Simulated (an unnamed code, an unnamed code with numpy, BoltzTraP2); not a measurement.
# Calculated records

### NaLiH2 (invented, CuAu-ordered zincblende type): polar coupling, polarons and model mobilities

It takes space group P-4m2 (No. 115, tetragonal). Conventional cell: a = 3.374 Å, b = 3.374 Å, c = 4.756 Å, α = 90.00°, β = 90.00°, γ = 90.00°. Nearest to Li lie 4 H at 1.95 Å. Nearest to Na lie 4 H at 2.19 Å. Nearest to H lie 2 Li at 1.95 Å and 2 Na at 2.19 Å. Farther neighbours are not listed.

```xyz
4
Lattice="3.3735 0.0000 0.0000 0.0000 3.3735 0.0000 0.0000 0.0000 4.7563" Properties=species:S:1:pos:R:3 pbc="T T T"
Li    0.0000    0.0000    0.0000
Na    1.6868    1.6868    2.3781
H     0.0000    1.6868    0.9757
H     1.6868    0.0000    3.7805
```

```yaml
method: DFT PBE, scalar-relativistic, plane waves, PAW
program: the unnamed code and the unnamed code with numpy post-processing
settings_of_one_run: cutoff 420 eV, 8×8×6 k-mesh, fixed occupations
cost: 3 runs, 47 s in all on 2 threads of Arm Neoverse V2, shared host (the runs of this entry)
notes: The structure was built from a prototype and need not be the compound’s stable phase. The continuum model cannot tell whether a carrier traps itself on a few atoms, as holes do in many halides and oxides. Two models stand side by side: the polaron model dresses the carrier and counts polar modes alone, while the relaxation-time model keeps the bare mass and adds acoustic and impurity scattering, so their mobilities need not agree. Hellwarth’s formula also reads low where kT is well under the phonon energy, by about 3kT/2ħω. These are closed-form models on parabolic, isotropic bands, good for trends. They leave out intervalley, optical deformation and piezoelectric scattering, so where polar coupling is weak the mobilities can be several times too high, for holes up to ten times. Semilocal functionals usually give gaps that are too small, and light masses that are too light along with them. The structure was built on a prototype and is not known to exist; its stability against other structures was not tested.
electron_polaron: α = 1.81, binding 226 meV, Hellwarth mobility (polar modes) 67 cm²/Vs at 300 K
hole_polaron: α = 2.72, binding 345 meV, Hellwarth mobility (polar modes) 17.6 cm²/Vs at 300 K
electron_mobility_model_300_k_1e17_cm_minus3: 196 cm²/Vs
hole_mobility_model_300_k_1e17_cm_minus3: 79.1 cm²/Vs
froehlich_estimate_of_the_gap_shift: -550 meV, zero-point, weak-coupling estimate
```

The relaxation-time mobilities include in-scattering, computed again from the inputs after a first pass without it. Both carriers couple with intermediate strength, and form large polarons of raised mass.

[Launcher and loader lines and one remark on files are left out of these logs.]

[Logs are printed without paths, hosts, clocks, repeated set-up lines and the standing remarks that a program may print on its own settings, such as how far it seeks lower states.]

[Hosts, paths, dates, database ids (printed as entryN), source tags and the programs' standing remarks are cut or masked in the printed files.]
